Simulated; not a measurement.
# CrTe2 monolayer (2H): phonon inputs changed, part 2 of 2

Aim: a phonon run on CrTe2 monolayer (2H) at the usual settings, then tests of other inputs against it.

DFT PBE, scalar-relativistic, plane waves, PAW.

So far, highest frequency on the path or at a solved wavevector (cm⁻¹): step 3 (the dispersion) 331.

## (4) Test: looser force threshold

The change under test: looser force threshold. Small displacements give small forces, which a loose threshold can swamp. Against the base run the input also has finite displacements, to which this key belongs, in place of linear response, in the unit cell, no typed dielectric and Born tensors and a cap on SCF iterations.

File input.yaml:

```yaml
crystal:
  lattice:
    - [3.4816133192, 0.0, 0.0]
    - [-1.7408066596, 3.0151655806, 0.0]
    - [0.0, 0.0, 31.0]
  atoms:
    - { symbol: Cr, position: [0.3333333333, 0.6666666667, 0.3225806452] }
    - { symbol: Te, position: [0.6666666667, 0.3333333333, 0.3776519681] }
    - { symbol: Te, position: [0.6666666667, 0.3333333333, 0.2675093223] }
  periodic: [true, true, false]
kpoints:
  mp_grid: { grid: [12, 12, 1] }
hamiltonian:
  xc: pbe
scf:
  occupations: { method: fixed }
  max_iter: 100
output:
  eigenvalues: true
phonons:
  method: fd
  supercell: [1, 1, 1]
  dr2_threshold: 0.0001
  amplitude: 0.002
```

Launch:

```sh
$ dft run input.yaml --threads 8 --pin off --max-ram 14336MiB --backend cpu --events-out ev --progress --plain --runs-dir out
```

Numbers of over 12 decimals in the logs are rounded to 6 here.

What it wrote:

```text
Warning: phonons.dr2_threshold = 1e-4 eV is looser than this run's default, which is 1e-7 eV or tighter. The error in the forces grows as the threshold's square root, so leave the key out unless less accurate forces are enough
[...]
Crystal: 3 atoms, lattice volume = 325.427 Å³
Basis set: ecut = 420 eV, 6337 PW (Γ), exchange–correlation on 48×48×432 points (8 copies of the dense FFT grid, shifted against one another)
Bands: 28, of which v1, the nominal top of the filled ones, is band 23 counted from 1 (22 counted from 0)
Symmetry: 12 space group operations
k-points: 19 of 144 (time reversal used)
[...]
SCF iter   1: F=—  HF=-17337.892297 eV  |F-HF|=—  |Δ(HF+E_count)|=         —  Δρ=1.65e-3  dr2=5.59e-3  ethr=1.77e-3  ⟨swp⟩=7.4  Hψ=2531  notcnv=0  defer=55
[...]
SCF iter   6: F=-17337.893548 eV  HF=-17337.893548 eV  |F-HF|=6.59e-8  |Δ(HF+E_count)|=   9.77e-6  Δρ=1.83e-5  dr2=1.28e-6  ethr=2.17e-7  ⟨swp⟩=25.6  Hψ=5580  notcnv=0
SCF 1 converged in 6 iterations: F = -17337.893548 eV  dr2 = 1.28e-6
[...]
Symmetry: 2 space group operations
k-points: 43 of 144 (time reversal used)
[...]
iter 1 solved again at ethr=2.40e-8 eV; its pass at ethr=3.10e-3 eV (dr2=1.10e-5 eV) is discarded
[...]
SCF iter   2: F=-17337.893491 eV  HF=-17337.893537 eV  |F-HF|=4.63e-5  |Δ(HF+E_count)|=   2.50e-6  Δρ=9.47e-5  dr2=4.76e-5  ethr=2.07e-8  ⟨swp⟩=9.5  Hψ=6198  notcnv=0
SCF 2 converged in 2 iterations: F = -17337.893491 eV  dr2 = 4.76e-5
[...]
SCF iter   3: F=-17337.893527 eV  HF=-17337.893534 eV  |F-HF|=7.04e-6  |Δ(HF+E_count)|=   3.62e-5  Δρ=3.96e-5  dr2=8.70e-6  ethr=1.17e-7  ⟨swp⟩=7.7  Hψ=6690  notcnv=0
SCF 3 converged in 3 iterations: F = -17337.893527 eV  dr2 = 8.70e-6
[...]
SCF iter   2: F=-17337.893493 eV  HF=-17337.893524 eV  |F-HF|=3.14e-5  |Δ(HF+E_count)|=   1.80e-6  Δρ=4.20e-5  dr2=3.40e-5  ethr=5.53e-8  ⟨swp⟩=9.8  Hψ=6736  notcnv=0
SCF 4 converged in 2 iterations: F = -17337.893493 eV  dr2 = 3.40e-5
[...]
SCF iter   2: F=-17337.893436 eV  HF=-17337.893529 eV  |F-HF|=9.27e-5  |Δ(HF+E_count)|=   3.26e-6  Δρ=7.45e-5  dr2=9.71e-5  ethr=7.85e-8  ⟨swp⟩=10.0  Hψ=6719  notcnv=0
SCF 5 converged in 2 iterations: F = -17337.893436 eV  dr2 = 9.71e-5
SCF converged after 6 iterations
Free energy (F): -17337.893548 eV
[...]
Internal energy: -17337.893548 eV  (E = F + TS)
E sigma→0 (E₀):  -17337.893548 eV
Fermi energy:    -4.815906 eV
[...]
--- Forces (eV/Å), atoms counted from 1 ---
  atom   1  Cr     0.00000000     0.00000000     0.00000000
  atom   2  Te     0.00000000    -0.00000000    -0.00031268
  atom   3  Te     0.00000000    -0.00000000     0.00031268
  max |Σ_I F_I| component: 2.31e-16 eV/Å
--- Band table (eV; the first three rows and the last of 19) ---
  k-point 0: bands = [... 19 lower, -6.0467, -5.4561, -5.4561, -5.0729, -1.7195 (-1.7195°), -1.7195 (-1.7195°), -1.7146, -1.7146, ... 1 higher]
  k-point 1: bands = [... 19 lower, -6.0044, -5.5465, -5.4751, -5.0817, -2.3039, -2.2419, -1.9506, -1.7365, ... 1 higher]
  k-point 2: bands = [... 19 lower, -5.8848, -5.7818, -5.6611, -5.1442, -3.2184, -3.0267, -2.4919, -1.7804, ... 1 higher]
  k-point 18: bands = [... 19 lower, -8.1086, -7.6801, -6.0815, -4.8159, -4.2869, -3.5442, -3.3692, -1.8141, ... 1 higher]
  ° read free of the cell's end (the report's vacuum.weakly_bound_levels)
--- Phonons: 4 displaced members + reference (amplitude 0.002 Å, Σ member SCF iterations 9) ---
  symmetry images taken by strict's conditions (phonons.symmetry_images: auto; settled by no image being taken that strict refuses)
  ASR residual: 1.277e0 → 0.000e0 eV/Å²; symmetrization residual: 2.016e-1 eV/Å²
  largest component of a force at the reference: 3.1e-4 eV/Å
  ASR residual per site (eV/Å²): 1.28e0 4.35e-2 4.35e-2
  Γ frequencies (cm⁻¹): 0.00 0.00 0.00 103.12 103.12 171.68 262.86 262.86 330.90
[...]
```

Wall time 6.2 s (8 threads of Intel Xeon 6975P-C (Granite Rapids), shared host); peak memory 1 GiB.

The run finished. A setting was moved off its sound value on purpose, so it serves as a test and not as the result.

The fault put into the input: a force threshold too loose for the displacement.

## (5) Test: cold smearing 0.2 eV

The change under test: cold smearing 0.2 eV. Against the base run the input also has a 2×2×1 q mesh and no typed dielectric and Born tensors.

The program narrowed the width to 0.0754 eV.

input.yaml, the sections that differ from step 4:

```yaml
scf:
  occupations: { method: cold, width: 0.2 }
phonons:
  method: dfpt
  qmesh: [2, 2, 1]
  temperatures: { t_max: 1000, t_step: 50 }
  qpath:
    path:
      - [0.0, 0.0, 0.0]
      - [0.5, 0.0, 0.0]
      - [0.33333333, 0.33333333, 0.0]
      - [0.0, 0.0, 0.0]
    npoints: 10
# crystal, kpoints, hamiltonian, output: as in step 4
```

What it wrote:

```text
[...]
Crystal: 3 atoms, lattice volume = 325.427 Å³
Basis set: ecut = 420 eV, 6337 PW (Γ), exchange–correlation on 48×48×432 points (8 copies of the dense FFT grid, shifted against one another)
Bands: 28, of which v1, the nominal top of the filled ones, is band 23 counted from 1 (22 counted from 0)
Symmetry: 12 space group operations
k-points: 19 of 144 (irreducible under 6 space group operations, time reversal used)
[...]
SCF iter   1: F=—  HF=-17337.932725 eV  |F-HF|=—  |Δ(HF+E_count)|=         —  Δρ=1.60e-3  dr2=6.26e-3  ethr=1.77e-3  ⟨swp⟩=13.6  Hψ=3531  notcnv=0
[...]
SCF iter  24: F=-17337.893549 eV  HF=-17337.893549 eV  |F-HF|=1.17e-9  |Δ(HF+E_count)|=  8.69e-10  S|Δr|=  2.11e-10  Δρ=1.96e-8  dr2=1.64e-12  ethr=1.00e-12  ⟨swp⟩=15.8  Hψ=3884  notcnv=0
SCF 1 converged in 24 iterations: F = -17337.893549 eV  dr2 = 1.64e-12
[...]
WARN: eigensolver did not converge (k=1): 1 band(s) unlocked after 2 eigensolves, warm-restarted (20 sweeps on the last) at ethr=1.35e-12 eV (storage-precision floor; scheduled 1.00e-12 eV) (lowest unlocked band 27, counted from 0; max residual 6.42e-6 eV among the unlocked bands, 6.42e-6 eV over every band; other slots of this pass that fall short are told together in one closing line; warning suppressed until the next SCF loop or pass starts)
WARN: eigensolver did not converge in 3 slots of this pass, the one above among them; of largest residual over every band (k=9): 1 band(s) unlocked (lowest unlocked band 27, counted from 0; max residual 4.76e-5 eV among the unlocked bands, 4.76e-5 eV over every band); of lowest unlocked band (k=1): band 27
[...]
SCF converged after 24 iterations
Stability not checked: this state was not tested for a lower state beside it, because cold or Methfessel-Paxton smearing, or corrected tetrahedra, fill the levels in a way that the test cannot read (fill_not_monotonic; see scf.lower_state_search)
Free energy (F): -17337.893549 eV
F+E_penalty+E_count: -17337.893548 eV  (lagrangian_ev)
[...]
Internal energy: -17337.893549 eV  (E = F + TS)
E sigma→0 (E₀):  -17337.893549 eV
Fermi energy:    -4.503189 eV
Smearing:        width narrowed from 0.2000 eV (input) to 0.0754 eV after iteration 13, whose occupations did not sum to the number of electrons (Fermi level in a gap)
Step filling:    the computed levels leave a gap of 0.5289 eV = 7.0 smearing widths at the electron count; against every level under it full and every level over it empty, smearing changes F+E_penalty+E_count by +3.17e-8 meV and its σ→0 estimate by -1.79e-6 meV
[...]
--- Band table (eV; the first three rows and the last of 19) ---
  k-point 0: bands = [... 19 lower, -6.0494, -5.4590, -5.4590, -5.0758, -1.7224 (-1.7224°), -1.7224 (-1.7224°), -1.7175, -1.7175, ... 1 higher]
  k-point 1: bands = [... 19 lower, -6.0071, -5.5494, -5.4780, -5.0846, -2.3068, -2.2448, -1.9534, -1.7394, ... 1 higher]
  k-point 2: bands = [... 19 lower, -5.8875, -5.7846, -5.6639, -5.1471, -3.2212, -3.0296, -2.4948, -1.7833, ... 1 higher]
  k-point 18: bands = [... 19 lower, -8.1115, -7.6829, -6.0843, -4.8187, -4.2897, -3.5472, -3.3720, -1.8169, ... 1 higher]
  ° read free of the cell's end (the report's vacuum.weakly_bound_levels)
[...]
ASR residual: 7.379e-5 → 0.000e0 eV/Å²; symmetrization residual: 5.130e-5 eV/Å²
[...]
ASR residual per site (eV/Å²): 7.38e-5 4.54e-5 3.76e-5
  Γ frequencies (cm⁻¹): 0.00 0.00 0.00 102.94 102.94 161.30 262.82 262.82 330.60
--- Phonons (arbitrary-q DFPT): 2 irreducible q on the 2×2×1 mesh ---
[...]
interpolated dispersion: 31 rows × 9 modes
[...]
```

Run time: 57 s. Hardware: 8 threads; peak memory 1.9 GiB.

Numbers from this step:

| Item | Value |
| --- | --- |
| sum-rule residual before enforcement | 7.38e-5 eV/Å² |
| mean frequency | 162.5 cm⁻¹ |
| lowest mode on the q mesh (acoustic modes at Γ apart) | 78.12 cm⁻¹ |
| zero-point energy per atom | 30.21 meV |
| heat capacity at 300 K | 23.43 J/(mol atoms K) |
| vibrational entropy at 300 K | 35.71 J/(mol atoms K) |
| edges of the widest gap between branches, on path and mesh | 161.3, 256.3 cm⁻¹ |

Frequencies (cm⁻¹) solved at each irreducible wavevector; negative means imaginary. Frequencies by wavevector, by row:

| q in reciprocal lattice units | star | mode 1 | mode 2 | mode 3 | mode 4 | mode 5 | mode 6 | mode 7 | mode 8 | mode 9 |
| --- | --- | --- | --- | --- | --- | --- | --- | --- | --- | --- |
| 0 0 0 | 1 | 0 | 0 | 0 | 102.9 | 102.9 | 161.3 | 262.8 | 262.8 | 330.6 |
| 0 -0.5 0 | 3 | 78.1 | 101.3 | 104.7 | 117.4 | 138.2 | 152 | 256.4 | 268.7 | 289 |

Without the LO-TO term. Patterns of degenerate modes are one choice out of their space. Modes at Γ, with each element's share of the kinetic energy:

```
mode  frequency (cm⁻¹)  symmetry  Cr %  Te %
   1               0.0  acoustic    17    83
   2               0.0  acoustic    17    83
   3               0.0  acoustic    17    83
   4             102.9       E''     0   100
   5             102.9       E''     0   100
   6             161.3       A1'     0   100
   7             262.8        E'    83    17
   8             262.8        E'    83    17
   9             330.6      A2''    83    17
```

With cold smearing 0.2 eV the modes at Γ move by less than 0.1 cm⁻¹.

## (6) Outcome

* highest optical mode at the zone centre (no LO-TO term), base: 331 cm⁻¹
* lowest optical zone-centre mode, base: 103 cm⁻¹
* highest optical mode at the zone centre (no LO-TO term), cold smearing 0.2 eV: 331 cm⁻¹
* lowest optical zone-centre mode, cold smearing 0.2 eV: 103 cm⁻¹

What this shows: Of the tests that ran, the largest move (10.4 cm⁻¹) comes with looser force threshold. With finite displacements and looser force threshold in place of linear response, the modes at Γ move by up to 10.4 cm⁻¹, and the result is not to be trusted. With cold smearing 0.2 eV the modes at Γ move by less than 0.1 cm⁻¹. The phonon runs are without spin polarisation, although Cr often carries a moment. In a sheet or slab the interpolated bending branch near Γ is rough, since the rotational sum rule isn't imposed. Dielectric tensors refer to the cell with its vacuum. Spin-orbit coupling is left out, which can matter for the heavy elements here. The starting cell was built on a prototype and not taken from a measurement. These are harmonic frequencies at zero temperature: anharmonic shifts, linewidths and thermal expansion are left out.

[Logs are printed without paths, hosts, clocks, repeated set-up lines and the standing remarks that a program may print on its own settings, such as how far it seeks lower states.]

[Hosts, paths, dates, database ids (printed as entryN), source tags and the programs' standing remarks are cut or masked in the printed files.]
